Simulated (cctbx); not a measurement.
## Symmetry from intensities

Cell: a = 3.3900 Å, b = 3.3900 Å, c = 3.3900 Å, α = 90.00°, β = 90.00°, γ = 90.00°. Expected content of the cell: Sn1 Ge1.

Simulated single-crystal data (cctbx): Ag Kα, λ = 0.56087 Å, to d = 0.6 Å, 70 % of the full sphere, strongest reflection 20000 counts, noise from counting, a 4 % proportional error and a noise floor of 2 counts (s.d.); no absorption.

A first pass over the reflections prints:

```text
507 reflections to d = 0.619 A
centring   violations  <I/sigma> of those
    A        256 of   256     15.2
    B        262 of   262     15.4
    C        260 of   260     15.2
    I        254 of   254     10.1
    R        336 of   336     15.3
    F        389 of   389     15.3
Laue class    unique    Rint  (classes that these axes allow; Friedel mates merged)
P -1              340   0.030
P 1 2/m 1         204   0.031
P 1 1 2/m         206   0.030
P 2/m 1 1         204   0.031
P m m m           129   0.032
P 4/m             107   0.033
P 4/m m m          75   0.035
R -3 :R           125   0.034
R -3 m :R          80   0.034
P m -3             46   0.035
P m -3 m           33   0.035
space group    extra absences  I>4sigma  <I/sigma>
P 4 3 2                 0          0         -  acentric
P -4 3 m                0          0         -  acentric
P m -3 m                0          0         -  centric
Wilson B = 1.98 A^2   <|E^2-1|> = 0.711 (0.968 centric, 0.736 acentric)   E^2>4: 0.0 %
shell (A)         n   <I/sigma>
 3.39 - 0.89     14     58.1
 0.89 - 0.71      9     56.0
 0.71 - 0.62     10     46.7
```

**Question.** What are the lattice type, the Laue class and the likely space group?

Every centring test has many violations, so the lattice is primitive.

Rint stays low (0.030 to 0.035) up to P m -3 m, the highest class in these axes.

3 settings pass the absence test. No glide or screw absences show, which leaves P 4 3 2, P -4 3 m and P m -3 m.

⟨|E²−1|⟩ = 0.711 leans to a non-centrosymmetric structure. Here that hint misleads: the statistic assumes many like atoms on general positions, and few, heavy or special-position atoms break it. The Wilson B of 1.98 Å² means U ≈ 0.0251 Å².

The true group is Pm-3m (no. 221), Laue class m-3m, centrosymmetric. The tables only narrow the choice to the tied entries; cell content, site symmetry and trial solutions must settle it.

This is a model crystal, built by substitution and not relaxed, with assumed displacement parameters.

Cost of the run (cctbx, space-group search, SnGe): 0.42 s of wall time on 1 thread of Arm Neoverse V2, shared host.

[Logs are printed without paths, hosts, clocks, repeated set-up lines and the standing remarks that a program may print on its own settings, such as how far it seeks lower states.]
